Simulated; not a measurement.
# Band gap of PtSe2/PtSe2 (1T bilayer) from density functionals to GW, part 2 of 2

What gap does each level of theory give for PtSe2/PtSe2 (1T bilayer), and in what time?

Density functionals, hybrids and G0W0, plane waves, PAW. Known limits of the many-body steps: finite bands, screening cutoff and k mesh; no spin-orbit coupling in G0W0; no spin polarisation.

So far. Step 3 (PBE+SOC on the 6×6×1 mesh): Over mesh and listed points the gap is 0.820 eV, from k = (0.100, 0.100, 0.000) to k = (0.250, 0.000, 0.000). The least direct gap found is 0.981 eV, at k = (0.200, 0.000, 0.000). On the 6×6×1 mesh alone the same run gives 1.155 eV, so that mesh misses an edge of PBE+SOC: 1.155 − 0.820 = +0.335 eV.

**5. G0W0@PBE, 6×6×1 mesh, 792 empty bands, screening to 80 eV, PAW set soft_1 files**

G0W0 replaces the xc potential by a self-energy built once from the orbitals of the start. Levels are corrected in the window of bands that the input names, at points of the mesh.

This step: G0W0 on PBE, plane waves, PAW; PAW set soft_1.

Input file input.yaml:

```yaml
crystal:
  lattice:
    - [3.7100968626, 0.0, 0.0]
    - [-1.8550484313, 3.2130381335, 0.0]
    - [0.0, 0.0, 40.9]
  atoms:
    - { symbol: Pt, position: [0.0, 0.0, 0.4244018196] }
    - { symbol: Se, position: [0.3333333333, 0.6666666667, 0.4566401217] }
    - { symbol: Se, position: [0.6666666667, 0.3333333333, 0.3920649557] }
    - { symbol: Pt, position: [0.6666666667, 0.3333333333, 0.5755981804] }
    - { symbol: Se, position: [0.0, 0.0, 0.6079350443] }
    - { symbol: Se, position: [0.3333333333, 0.6666666667, 0.5433598783] }
  periodic: [true, true, false]
kpoints:
  mp_grid: { grid: [6, 6, 1] }
hamiltonian:
  xc: pbe
  pseudopotentials: { kind: paw, paw: { folder: soft_1 } }
scf:
  occupations: { method: fixed }
  convergence: { dr2_threshold: 1.0e-10 }
gw:
  n_empty_bands: 792
  ecut_chi: 80.0
  qp_bands: [v2, c2]
  qp_kpoints: band_edges
  screening: { model: contour_deformation }
```

Started as:

```bash
dft run input.yaml --threads 3 --pin off --max-ram 92160MiB --backend cuda --events-out ev --progress --plain --runs-dir out --devices 1 --max-vram 13GiB
```

Numbers of over 12 decimals in the logs are rounded to 6 here.

The log of the run:

```text
GPUs: using 1 of 1 available (devices: 1).
[...]
GPU FFT provider: cuFFT
GPU libraries: cuBLAS 13.8.2, cuFFT 12.4.0, cuSOLVER 12.3.4
Crystal: 6 atoms, lattice volume = 487.556 Å³
Basis set: ecut = 420 eV, 9557 PW (Γ)
Bands: 60, of which v1, the nominal top of the filled ones, is band 50 counted from 1 (49 counted from 0)
Symmetry: 12 space group operations
[...]
k-points: 7 of 36
[...]
1    52     -3.9058   -16.2163    -2.6889   -19.3060  0.7180    -3.4981    -3.5050  root
[...]
6    49     -6.6561   -25.2111     3.4707   -21.4452  0.6862    -6.9561    -6.9513  root
     6    50     -6.4393   -24.9034     3.1694   -21.4719  0.6945    -6.7046    -6.7014  root
     6    51     -4.0798   -16.3367    -2.9059   -19.6632  0.7150    -3.6520    -3.6593  root
     6    52     -3.9105   -15.7819    -2.9969   -19.1786  0.7118    -3.5038    -3.5108  root
[key lines of the parts left out:]
SCF converged after 14 iterations
Free energy (F): -46928.081269 eV
Fermi energy:    -5.332223 eV
```

Run time: 94 s. Hardware: 1 × NVIDIA H100 80GB HBM3 (shared by 6 runs) with 3 threads of AMD EPYC 7R13 (Zen 3), shared host; peak memory 3.1 GiB; 2.6 min of CPU time.

This step gave:

* bands summed: 842
* plane waves in the screening matrix: 809
* G0W0 gap over the corrected points: 1.836 eV
* k of the valence top: 0, 0.1667, 0
* k of the conduction bottom: 0, 0.1667, 0
* starting gap on the mesh: 1.198 eV
* Z at the valence top: 0.7141
* Z at the conduction bottom: 0.7238
* least direct G0W0 gap over the corrected points: 1.836 eV

Over 6 of 7 irreducible mesh points the G0W0 gap is 1.836 eV, direct, at k = (0.000, 0.167, 0.000). The PBE gap of this run on the mesh is 1.198 eV. The two states that bound the G0W0 gap lie that far apart at the start, so the correction of the gap is 1.836 − 1.198 = +0.638 eV.

**6. Gap and time by level**

Each gap is the least one over the points named; times are wall times on shared hosts, not benchmarks. A G0W0 time includes the run's own self-consistent start. Runs with listed points see these and the mesh alone, so an edge that moves elsewhere is missed. Rows marked * are further runs, not shown as steps, whose inputs differ from the G0W0 step on the same start in the columns given; solver thresholds can differ too.

| level | mesh | files, cutoff | bands summed, screening | points | gap (eV) | valence top | conduction bottom | least direct gap (eV) | time |
| --- | --- | --- | --- | --- | --- | --- | --- | --- | --- |
| PBE | 6×6×1 | soft_1 PAW, 420 eV | - | mesh and path | 0.837 | (0.100, 0.100, 0.000) | (0.250, 0.000, 0.000) | 1.022 | 15 s |
| PBE+SOC | 6×6×1 | soft_1 PAW, 420 eV | - | mesh and listed points | 0.820 | (0.100, 0.100, 0.000) | (0.250, 0.000, 0.000) | 0.981 | 12 s |
| HSE06 | 6×6×1 | soft_1 PAW, 420 eV | - | mesh and listed points | 1.402 | (0.100, 0.100, 0.000) | (0.250, 0.000, 0.000) | 1.579 | 57 s |
| G0W0@PBE* | 6×6×1 | soft_1 PAW, 420 eV | 373, 44 eV | 6 of 7 irreducible mesh points | 1.772 | (0.000, 0.167, 0.000) | (0.000, 0.167, 0.000) | 1.772 | 38 s |
| G0W0@PBE | 6×6×1 | soft_1 PAW, 420 eV | 842, 80 eV | 6 of 7 irreducible mesh points | 1.836 | (0.000, 0.167, 0.000) | (0.000, 0.167, 0.000) | 1.836 | 94 s |

**7. Summary of results**

| Property | Result |
| --- | --- |
| PBE, over mesh and path | 0.837 eV |
| PBE+SOC, over mesh and listed points | 0.820 eV |
| HSE06, over mesh and listed points | 1.402 eV |
| G0W0@PBE (842 bands, 6×6×1), over 6 of 7 irreducible mesh points | 1.836 eV |
| known limits | finite bands, screening cutoff and k mesh; no spin-orbit coupling in G0W0; no spin polarisation |

In words: The rows run from 0.820 eV (PBE+SOC) to 1.836 eV (G0W0@PBE (842 bands, 6×6×1)). They differ in bands and screening cutoff of G0W0 and the points over which the gap was sought as well as in level, so only pairs that share these are like for like. PBE+SOC against PBE: 0.820 − 0.837 = −0.017 eV, with the same mesh, set of files (read in its fully relativistic form for the spin-orbit run) and cutoff, and both edges at the same k points. The spin-orbit run sees mesh and listed points alone, so its gap is an upper bound: the coupling can move an edge off these points, and the change over the zone, its sign included where it is small, is not known. HSE06 against PBE: 1.402 − 0.837 = +0.565 eV, with the same mesh, files and cutoff, and both edges at the same k points. G0W0@PBE (842 bands, 6×6×1) moves the gap of its own start on the mesh by 1.836 − 1.198 = +0.638 eV, between the same two levels. Over mesh and path, PBE puts the valence top at k = (0.100, 0.100, 0.000) and conduction bottom at k = (0.250, 0.000, 0.000), where no G0W0 correction was computed. The G0W0 gap over the whole zone is therefore not known from this run; at its settings it can only be equal to or under the 1.836 eV found, and no correction is carried over from another point. For the start itself the gap is 0.837 eV over mesh and path and 1.198 eV on the mesh of the G0W0 run. What spin-orbit coupling does to the G0W0 levels was not computed, so no sum with the G0W0 gap is formed. For G0W0@PBE: from 373 bands and 44 eV to 842 bands and 80 eV the gap moves by 1.836 − 1.772 = +0.064 eV; bands and screening cutoff rise together, so their parts are not told apart. Two runs can't test a law of convergence, so the limit is not known. The G0W0 runs are scalar-relativistic. The runs have no spin polarisation, and the cell holds Pt; whether a magnetic state lies lower is not shown here. Where d states form a band edge, one-shot GW is known to depend on its start; the orbital character of the edges was not analysed here. No pair of G0W0 runs that differ in the mesh alone is shown (6×6×1 is a supercell whose nearest images lie 22 Å apart), so the error from the mesh is not known here. G0W0 is shown with one set of atomic data (soft_1 PAW), so the error from the files is not known here.

[Paths, hosts, dates, memory and timing lines, banners, echoed tables and standing remarks are left out of the program output.]

[Logs are printed without paths, hosts, clocks, repeated set-up lines and the standing remarks that a program may print on its own settings, such as how far it seeks lower states.]

[Runs of the session that timed out or met a known fault of the program may be left out.]

[Cells called generated may have been cut or substituted from an entry of the Crystallography Open Database or the Materials Project.]

[Hosts, paths, dates, database ids (printed as entryN), source tags and the programs' standing remarks are cut or masked in the printed files.]
